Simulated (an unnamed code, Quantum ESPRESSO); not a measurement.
## ScBe3 (Pm-3m): what goes wrong in a phonon run

Wanted: the program's answer to mistakes in the inputs for ScBe3 (Pm-3m).

Program: Quantum ESPRESSO 7.5. Level of theory: DFT LDA, scalar-relativistic, plane waves, GBRV ultrasoft pseudopotentials. Results are calculated unless marked as measured.

The structure was built from a prototype and need not be the compound's stable phase.

## Step 1: Set-up

The structure is cubic, space group Pm-3m (No. 221). The conventional cell has a = 3.646 Å, b = 3.646 Å, c = 3.646 Å, α = 90.00°, β = 90.00°, γ = 90.00°. Nearest to Sc lie 12 Be at 2.58 Å. Be has 4 Sc at 2.58 Å and 8 Be at 2.58 Å nearest. Farther neighbours are not listed.

Structure file:

```cif
data_structure
_symmetry_space_group_name_H-M 'Pm-3m'
_symmetry_Int_Tables_number 221
_cell_length_a 3.6459
_cell_length_b 3.6459
_cell_length_c 3.6459
_cell_angle_alpha 90.000
_cell_angle_beta 90.000
_cell_angle_gamma 90.000
_cell_volume 48.46
loop_
_atom_site_label
_atom_site_type_symbol
_atom_site_symmetry_multiplicity
_atom_site_Wyckoff_symbol
_atom_site_fract_x
_atom_site_fract_y
_atom_site_fract_z
_atom_site_occupancy
Sc1 Sc 1 a 0.00000 0.00000 0.00000 1
Be1 Be 3 c 0.00000 0.50000 0.50000 1
```

## Step 2: Self-consistent run for the response

The response is built on this ground state, so it is converged far tighter than an energy would need. Occupations are smeared.

The input, scf.in:

```
&control
   calculation = 'scf'
   prefix = 'x'
   outdir = './tmp'
   pseudo_dir = './pseudo'
   tprnfor = .true.
   tstress = .true.
/
&system
   ibrav = 1
   celldm(1) = 6.88981356
   nat = 4
   ntyp = 2
   ecutwfc = 45.0
   ecutrho = 270.0
   occupations = 'smearing'
   smearing = 'mv'
   degauss = 0.02
/
&electrons
   conv_thr = 1.0d-12
   mixing_beta = 0.7
   electron_maxstep = 100
/
ATOMIC_SPECIES
 Sc     44.9559  Sc.upf
 Be      9.0122  Be.upf
ATOMIC_POSITIONS crystal
 Sc     0.000000000   0.000000000   0.000000000
 Be     0.000000000   0.500000000   0.500000000
 Be     0.500000000   0.000000000   0.500000000
 Be     0.500000000   0.500000000   0.000000000
K_POINTS automatic
 10 10 10 0 0 0
```

Started as:

```
> OMP_NUM_THREADS=1 mpirun -n 4 pw.x -nk 4 -in scf.in > scf.out
```

Log:

```text
[banners, grids, parts of the stress and lines that vanish by symmetry left out]
Program PWSCF v.7.5
     bravais-lattice index     =            1
     lattice parameter (alat)  =       6.8898  a.u.
[...]
kinetic-energy cutoff     =      45.0000  Ry
     charge density cutoff     =     270.0000  Ry
     scf convergence threshold =      1.0E-12
[...]
Exchange-correlation=  SLA  PZ   NOGX NOGC
                           (   1   1   0   0   0   0   0)
[...]
48 Sym. Ops., with inversion, found
[...]
number of k points=    56  Marzari-Vanderbilt smearing, width (Ry)=  0.0200
[...]
End of self-consistent calculation
[...]
the Fermi energy is     7.8639 ev
!    total energy              =    -178.20694259 Ry
[...]
convergence has been achieved in  11 iterations
[...]
atom    1 type  1   force =     0.00000000    0.00000000    0.00000000
     atom    2 type  2   force =     0.00000000    0.00000000    0.00000000
     atom    3 type  2   force =     0.00000000    0.00000000    0.00000000
     atom    4 type  2   force =     0.00000000    0.00000000    0.00000000
     Total force =     0.000000     Total SCF correction =     0.000000
[...]
total   stress  (Ry/bohr**3)                   (kbar)     P=       -0.47
[...]
XML data file, charge density, pseudopotentials, collected wavefunctions

   JOB DONE.
```

Wall time 7.3 s (4 MPI ranks of Intel Xeon Platinum 8488C (Sapphire Rapids), shared host); 28 s of CPU time.

Numbers from this step:

| Property | Result |
| --- | --- |
| volume per atom | 12.12 Å³ |
| pressure | -0.04700 GPa |
| gap on the k-mesh | 0 eV |

The cell stands at -0.047 GPa, close enough for phonons.

## Step 3: Zone-centre response

At q = 0 one unit cell holds all displacements; symmetry groups them into irreducible representations that are solved one by one. With smeared occupations no response to a homogeneous field can be asked.

The input, ph.in:

```
phonons
&inputph
   prefix = 'x'
   outdir = './tmp'
   fildyn = 'g.dyn'
   tr2_ph = 1.0d-18
   alpha_mix(1) = 0.4
   nmix_ph = 8
/
0.000000000000 0.000000000000 0.000000000000
```

Started as:

```
> OMP_NUM_THREADS=1 mpirun -n 4 ph.x -nk 4 -in ph.in > ph.out
```

Log:

```text
[banners, grids, parts of the stress and lines that vanish by symmetry left out]
[banner, memory and clock lines left out]
Program PHONON v.7.5

     ./tmp/x.save/

     IMPORTANT: XC functional enforced from input :
     Exchange-correlation= PZ
                           (   1   1   0   0   0   0   0)
     Any further DFT definition will be discarded
     Please, verify this is what you really want

     G-vector sticks info

     Reading collected, re-writing distributed wavefunctions in ./tmp/

     Number and degeneracy of irreps per q-point
       N         xq(1)         xq(2)         xq(3)   N irreps
       1   0.000000000   0.000000000   0.000000000       4
        3   3   3   3

     Calculation of q =    0.0000000   0.0000000   0.0000000

     phonons

     bravais-lattice index     =            1
     lattice parameter (alat)  =       6.8898  a.u.
     unit-cell volume          =     327.0562 (a.u.)^3
     number of atoms/cell      =            4
     number of atomic types    =            2
     kinetic-energy cut-off    =      45.0000  Ry
     charge density cut-off    =     270.0000  Ry
     convergence threshold     =      1.0E-18
     beta                      =       0.4000
     number of iterations used =            8
     Exchange-correlation= PZ
                           (   1   1   0   0   0   0   0)

     celldm(1)=    6.88981  celldm(2)=    0.00000  celldm(3)=    0.00000
     celldm(4)=    0.00000  celldm(5)=    0.00000  celldm(6)=    0.00000

     crystal axes: (cart. coord. in units of alat)
               a(1) = (  1.0000  0.0000  0.0000 )
               a(2) = (  0.0000  1.0000  0.0000 )
               a(3) = (  0.0000  0.0000  1.0000 )

     reciprocal axes: (cart. coord. in units 2 pi/alat)
               b(1) = (  1.0000  0.0000  0.0000 )
               b(2) = (  0.0000  1.0000  0.0000 )
               b(3) = (  0.0000  0.0000  1.0000 )

     Atoms inside the unit cell:

     Cartesian axes

     site n.  atom      mass           positions (alat units)
        1  Sc     44.9559   tau(    1) = (    0.00000    0.00000    0.00000  )
        2  Be      9.0122   tau(    2) = (    0.00000    0.50000    0.50000  )
        3  Be      9.0122   tau(    3) = (    0.50000    0.00000    0.50000  )
        4  Be      9.0122   tau(    4) = (    0.50000    0.50000    0.00000  )

     Computing dynamical matrix for
                    q = (   0.0000000   0.0000000   0.0000000 )

     49 Sym.Ops. (with q -> -q+G )

     G cutoff =  324.6527  (  24405 G-vectors)     FFT grid: ( 40, 40, 40)
     G cutoff =  216.4351  (  13301 G-vectors)  smooth grid: ( 30, 30, 30)

     number of k points=    56  Marzari-Vanderbilt smearing, width (Ry)=  0.0200
                       cart. coord. in units 2pi/alat
        k(    1) = (   0.0000000   0.0000000   0.0000000), wk =   0.0020000
        k(    2) = (   0.0000000   0.0000000   0.1000000), wk =   0.0120000
        k(    3) = (   0.0000000   0.0000000   0.2000000), wk =   0.0120000
        [... further k-points left out ...]

     PseudoPot. # 1 for Sc read from file:
     ./pseudo/Sc.upf
     Pseudo is Ultrasoft + core correction, Zval = 11.0
     Using radial grid of  849 points,  6 beta functions with:
                l(1) =   0
                l(2) =   0
                l(3) =   1
                l(4) =   1
                l(5) =   2
                l(6) =   2
     Q(r) pseudized with  6 coefficients,  rinner =    1.200   1.200   1.200
                                                       1.200   1.200

     PseudoPot. # 2 for Be read from file:
     ./pseudo/Be.upf
     Pseudo is Ultrasoft, Zval =  4.0
     Using radial grid of  769 points,  6 beta functions with:
                l(1) =   0
                l(2) =   0
                l(3) =   0
                l(4) =   1
                l(5) =   1
                l(6) =   2
     Q(r) pseudized with 10 coefficients,  rinner =    1.000   1.000   1.000
                                                       1.000   1.000

     Mode symmetry, O_h (m-3m)  point group:

     Atomic displacements:
     There are    4 irreducible representations

     Representation     1      3 modes -  To be done

     Representation     2      3 modes -  To be done

     Representation     3      3 modes -  To be done

     Representation     4      3 modes -  To be done

     Alpha used in Ewald sum =   2.6000

     Representation #   1 modes #   1   2   3

     Self-consistent Calculation
      iter #   1   av.it.:   8.4
      thresh= 1.000E-02 alpha_mix =  0.400 |ddv_scf|^2 =  5.978E-07
      iter #   2   av.it.:  15.0
      thresh= 7.732E-05 alpha_mix =  0.400 |ddv_scf|^2 =  2.074E-08
      iter #   3   av.it.:  15.4
      thresh= 1.440E-05 alpha_mix =  0.400 |ddv_scf|^2 =  3.818E-09
      iter #   4   av.it.:  15.9
      thresh= 6.179E-06 alpha_mix =  0.400 |ddv_scf|^2 =  8.293E-11
      iter #   5   av.it.:  16.7
      thresh= 9.106E-07 alpha_mix =  0.400 |ddv_scf|^2 =  1.129E-12
      iter #   6   av.it.:  16.2
      thresh= 1.063E-07 alpha_mix =  0.400 |ddv_scf|^2 =  6.330E-14
      iter #   7   av.it.:  16.5
      thresh= 2.516E-08 alpha_mix =  0.400 |ddv_scf|^2 =  1.794E-15
      iter #   8   av.it.:  16.9
      thresh= 4.236E-09 alpha_mix =  0.400 |ddv_scf|^2 =  1.471E-17
      iter #   9   av.it.:  16.4
      thresh= 3.836E-10 alpha_mix =  0.400 |ddv_scf|^2 =  2.187E-18
      iter #  10   av.it.:  16.9
      thresh= 1.479E-10 alpha_mix =  0.400 |ddv_scf|^2 =  6.247E-21

     End of self-consistent calculation

     Convergence has been achieved

     Representation #   2 modes #   4   5   6

     Self-consistent Calculation
      iter #   1   av.it.:   6.9
      thresh= 1.000E-02 alpha_mix =  0.400 |ddv_scf|^2 =  1.910E-07
      iter #   2   av.it.:  14.4
      thresh= 4.371E-05 alpha_mix =  0.400 |ddv_scf|^2 =  2.525E-08
      iter #   3   av.it.:  14.6
      thresh= 1.589E-05 alpha_mix =  0.400 |ddv_scf|^2 =  3.163E-09
      iter #   4   av.it.:  15.2
      thresh= 5.624E-06 alpha_mix =  0.400 |ddv_scf|^2 =  8.036E-11
[...]
End of self-consistent calculation

     Convergence has been achieved

     Representation #   3 modes #   7   8   9

     Self-consistent Calculation
[...]
End of self-consistent calculation

     Convergence has been achieved

     Representation #   4 modes #  10  11  12

     Self-consistent Calculation
[...]
iter #   2   av.it.:  14.5
      thresh= 3.683E-05 alpha_mix =  0.400 |ddv_scf|^2 =  2.817E-08
      iter #   3   av.it.:  15.4
      thresh= 1.678E-05 alpha_mix =  0.400 |ddv_scf|^2 =  6.337E-10
      iter #   4   av.it.:  15.9
      thresh= 2.517E-06 alpha_mix =  0.400 |ddv_scf|^2 =  2.930E-13
      iter #   5   av.it.:  15.3
      thresh= 5.413E-08 alpha_mix =  0.400 |ddv_scf|^2 =  9.330E-14
      iter #   6   av.it.:  15.7
      thresh= 3.055E-08 alpha_mix =  0.400 |ddv_scf|^2 =  1.305E-16
      iter #   7   av.it.:  16.5
      thresh= 1.142E-09 alpha_mix =  0.400 |ddv_scf|^2 =  4.174E-18
      iter #   8   av.it.:  16.5
      thresh= 2.043E-10 alpha_mix =  0.400 |ddv_scf|^2 =  7.401E-20

     End of self-consistent calculation

     Convergence has been achieved

     Number of q in the star =    1
     List of q in the star:
          1   0.000000000   0.000000000   0.000000000

     Diagonalizing the dynamical matrix

     q = (    0.000000000   0.000000000   0.000000000 )

 **************************************************************************
     freq (    1) =      -0.843966 [THz] =     -28.151679 [cm-1]
     freq (    2) =      -0.843966 [THz] =     -28.151679 [cm-1]
     freq (    3) =      -0.843966 [THz] =     -28.151679 [cm-1]
     freq (    4) =      -0.303942 [THz] =     -10.138407 [cm-1]
     freq (    5) =      -0.303942 [THz] =     -10.138407 [cm-1]
     freq (    6) =      -0.303942 [THz] =     -10.138407 [cm-1]
     freq (    7) =      12.803935 [THz] =     427.093316 [cm-1]
     freq (    8) =      12.803935 [THz] =     427.093316 [cm-1]
     freq (    9) =      12.803935 [THz] =     427.093316 [cm-1]
     freq (   10) =      13.663614 [THz] =     455.769103 [cm-1]
     freq (   11) =      13.663614 [THz] =     455.769103 [cm-1]
     freq (   12) =      13.663614 [THz] =     455.769103 [cm-1]
 **************************************************************************

     Mode symmetry, O_h (m-3m)  point group:

     freq (   1-   3) =        -28.2  [cm-1]   --> T_1u G_15  G_4- I
     freq (   4-   6) =        -10.1  [cm-1]   --> T_1u G_15  G_4- I
     freq (   7-   9) =        427.1  [cm-1]   --> T_2u G_25  G_5-
     freq (  10-  12) =        455.8  [cm-1]   --> T_1u G_15  G_4- I
```

The job ended after 3.1 min (4 MPI ranks; 12 min of CPU time).

Read from the output:

```
largest acoustic frequency at the zone centre before the sum rule : -10.14 cm⁻¹
highest optical zone-centre mode (no LO-TO term)                  : 455.8 cm⁻¹
lowest optical zone-centre mode                                   : -28.15 cm⁻¹
```

The acoustic modes at Γ come out as far as 10.1 cm⁻¹ from zero, where they should vanish, a sizeable error of basis and grid. The lowest optical mode is imaginary, 28i cm⁻¹, an instability at this level and on this k mesh.

## Step 4: Self-consistent run for the response: linear response under a hybrid

scf.in: that of step 2 with these lines changed.

```diff
@@ -6,3 +6,2 @@
    tprnfor = .true.
-   tstress = .true.
 /
@@ -15,2 +14,3 @@
    ecutrho = 270.0
+   input_dft = 'pbe0'
    occupations = 'smearing'
@@ -20,5 +20,5 @@
 &electrons
-   conv_thr = 1.0d-12
+   conv_thr = 1.0d-10
    mixing_beta = 0.7
-   electron_maxstep = 100
+   electron_maxstep = 60
 /
@@ -33,2 +33,2 @@
 K_POINTS automatic
- 10 10 10 0 0 0
+ 2 2 2 0 0 0
```

Started as:

```
> OMP_NUM_THREADS=1 mpirun -n 4 pw.x -nk 4 -in scf.in > scf.out
```

Log:

```text
[banners, grids, parts of the stress and lines that vanish by symmetry left out]
[banner, memory and clock lines left out]
Program PWSCF v.7.5

[...]
Exchange-correlation= PBE0
                           (   6   4   8   4   0   0   0)
[...]
kinetic-energy cutoff     =      45.0000  Ry
     charge density cutoff     =     270.0000  Ry
     cutoff for Fock operator  =     180.0000  Ry
     scf convergence threshold =      1.0E-10
[...]
Exchange-correlation= PBE0
                           (   6   4   8   4   0   0   0)
[...]
48 Sym. Ops., with inversion, found
[...]
number of k points=     4  Marzari-Vanderbilt smearing, width (Ry)=  0.0200
[...]
End of self-consistent calculation
[...]
the Fermi energy is     8.0963 ev
!    total energy              =    -179.12772161 Ry
[...]
convergence has been achieved in   8 iterations
[...]
End of self-consistent calculation
[...]
the Fermi energy is     7.8509 ev
!    total energy              =    -178.87839053 Ry
[...]
convergence has been achieved in  16 iterations
[...]
End of self-consistent calculation
[...]
the Fermi energy is     7.8961 ev
!    total energy              =    -178.88200104 Ry
[...]
convergence has been achieved in   6 iterations
[...]
End of self-consistent calculation
[...]
the Fermi energy is     8.0008 ev
!    total energy              =    -178.88296762 Ry
[...]
convergence has been achieved in   6 iterations
[...]
End of self-consistent calculation
[...]
the Fermi energy is     7.9432 ev
!    total energy              =    -178.88316929 Ry
[...]
convergence has been achieved in   5 iterations

     Using ACE for calculation of exact exchange
     ACE projected onto    16 (nbndproj) and applied to    16 (nbnd) bands
```

Elapsed: 4 min, on 4 MPI ranks.

The estimated accuracy by cycle runs 2e-01, 1e-01, 4e-02, ..., 3e-06, 4e-08, 9e-10 eV.

The run was cut off at its time limit.

The fault: linear response under a hybrid.

ph.x has no response for exact exchange; displaced cells are the way.

## Step 5: Ground state: a smearing far too narrow for the mesh

scf.in: that of step 4 with these lines changed.

```diff
@@ -6,2 +6,3 @@
    tprnfor = .true.
+   tstress = .true.
 /
@@ -14,6 +15,5 @@
    ecutrho = 270.0
-   input_dft = 'pbe0'
    occupations = 'smearing'
    smearing = 'mv'
-   degauss = 0.02
+   degauss = 5.0d-04
 /
@@ -33,2 +33,2 @@
 K_POINTS automatic
- 2 2 2 0 0 0
+ 10 10 10 0 0 0
```

Log:

```text
[banners, grids, parts of the stress and lines that vanish by symmetry left out]
[banner, memory and clock lines left out]
Program PWSCF v.7.5

[...]
kinetic-energy cutoff     =      45.0000  Ry
     charge density cutoff     =     270.0000  Ry
     scf convergence threshold =      1.0E-10
[...]
Exchange-correlation=  SLA  PZ   NOGX NOGC
                           (   1   1   0   0   0   0   0)
[...]
48 Sym. Ops., with inversion, found
[...]
number of k points=    56  Marzari-Vanderbilt smearing, width (Ry)=  0.0005
[...]
End of self-consistent calculation
[...]
the Fermi energy is     7.8771 ev
!    total energy              =    -178.20694529 Ry
[...]
convergence has been achieved in  10 iterations
[...]
atom    1 type  1   force =     0.00000000    0.00000000    0.00000000
     atom    2 type  2   force =     0.00000000    0.00000000    0.00000000
     atom    3 type  2   force =     0.00000000    0.00000000    0.00000000
     atom    4 type  2   force =     0.00000000    0.00000000    0.00000000
     Total force =     0.000000     Total SCF correction =     0.000000
[...]
total   stress  (Ry/bohr**3)                   (kbar)     P=       -0.93
[...]
XML data file, charge density, pseudopotentials, collected wavefunctions
```

Run time: 6.6 s. Hardware: 4 MPI ranks.

The program raised no error, yet the settings are not those of a careful run.

The fault: a smearing far too narrow for the mesh; the pressure is -0.09300 GPa against -0.04700 GPa in the sound run.

With so few points the Fermi surface is sampled by chance; width and mesh have to be chosen together.

## Step 6: Response at one wavevector: a smearing far too narrow for the mesh

The response is run on the faulty ground state of the step before.

The input, ph.in:

```
phonons
&inputph
   prefix = 'x'
   outdir = './tmp'
   fildyn = 'b.dyn'
   tr2_ph = 1.0d-18
   alpha_mix(1) = 0.4
   nmix_ph = 8
   niter_ph = 50
/
0.499999999907 0.000000000000 0.499999999907
```

Started as:

```
> OMP_NUM_THREADS=1 mpirun -n 4 ph.x -nk 4 -in ph.in > ph.out
```

Log:

```text
[banners, grids, parts of the stress and lines that vanish by symmetry left out]
[banner, memory and clock lines left out]
Program PHONON v.7.5

[...]
Exchange-correlation= PZ
                           (   1   1   0   0   0   0   0)
[...]
kinetic-energy cutoff     =      45.0000  Ry
     charge density cutoff     =     270.0000  Ry
     Exchange-correlation= PZ
                           (   1   1   0   0   0   0   0)
[...]
48 Sym. Ops., with inversion, found
[...]
number of k points=   252  Marzari-Vanderbilt smearing, width (Ry)=  0.0005
[...]
End of band structure calculation
[...]
the Fermi energy is     7.8771 ev
[...]
kinetic-energy cut-off    =      45.0000  Ry
     charge density cut-off    =     270.0000  Ry
     convergence threshold     =      1.0E-18
[...]
Exchange-correlation= PZ
                           (   1   1   0   0   0   0   0)
[...]
q = (   0.5000000   0.0000000   0.5000000 )
     17 Sym.Ops. (with q -> -q+G )
     G cutoff =  324.6527  (  24405 G-vectors)     FFT grid: ( 40, 40, 40)
     G cutoff =  216.4351  (  13301 G-vectors)  smooth grid: ( 30, 30, 30)
     number of k points=   252  Marzari-Vanderbilt smearing, width (Ry)=  0.0005
[...]
Mode symmetry, D_4h(4/mmm) point group:
[...]
Representation #   1 mode #   1
[...]
End of self-consistent calculation
     Convergence has been achieved
     Representation #   2 mode #   2
[...]
End of self-consistent calculation
     Convergence has been achieved
     Representation #   3 mode #   3
[...]
End of self-consistent calculation
     Convergence has been achieved
     Representation #   4 mode #   4
[...]
End of self-consistent calculation
     Convergence has been achieved
     Representation #   5 modes #   5   6
[...]
End of self-consistent calculation
     Convergence has been achieved
     Representation #   6 mode #   7
[...]
End of self-consistent calculation
     Convergence has been achieved
     Representation #   7 mode #   8
[...]
End of self-consistent calculation
     Convergence has been achieved
     Representation #   8 modes #   9  10
[...]
iter #   1   av.it.:   7.8
      thresh= 1.000E-02 alpha_mix =  0.400 |ddv_scf|^2 =  4.657E-06
```

Wall time 4 min (4 MPI ranks).

The run was cut off at its time limit.

The fault: a smearing far too narrow for the mesh.

With so few points the Fermi surface is sampled by chance; width and mesh have to be chosen together.

## Step 7: Summary of results

```yaml
linear_response_under_a_hybrid_pw_x: cut off at the time limit
a_smearing_far_too_narrow_for_the_mesh_pw_x: ran to the end; the pressure is -0.09300 GPa against -0.04700 GPa in the sound run
a_smearing_far_too_narrow_for_the_mesh_ph_x: cut off at the time limit
```

In words: With linear response under a hybrid and a smearing far too narrow for the mesh the run met its time limit without a result.

[Host names and launcher messages were left out of these logs when they were recorded.]

[Logs are printed without paths, hosts, clocks, repeated set-up lines and the standing remarks that a program may print on its own settings, such as how far it seeks lower states.]

[Hosts, paths, dates, database ids (printed as entryN), source tags and the programs' standing remarks are cut or masked in the printed files.]
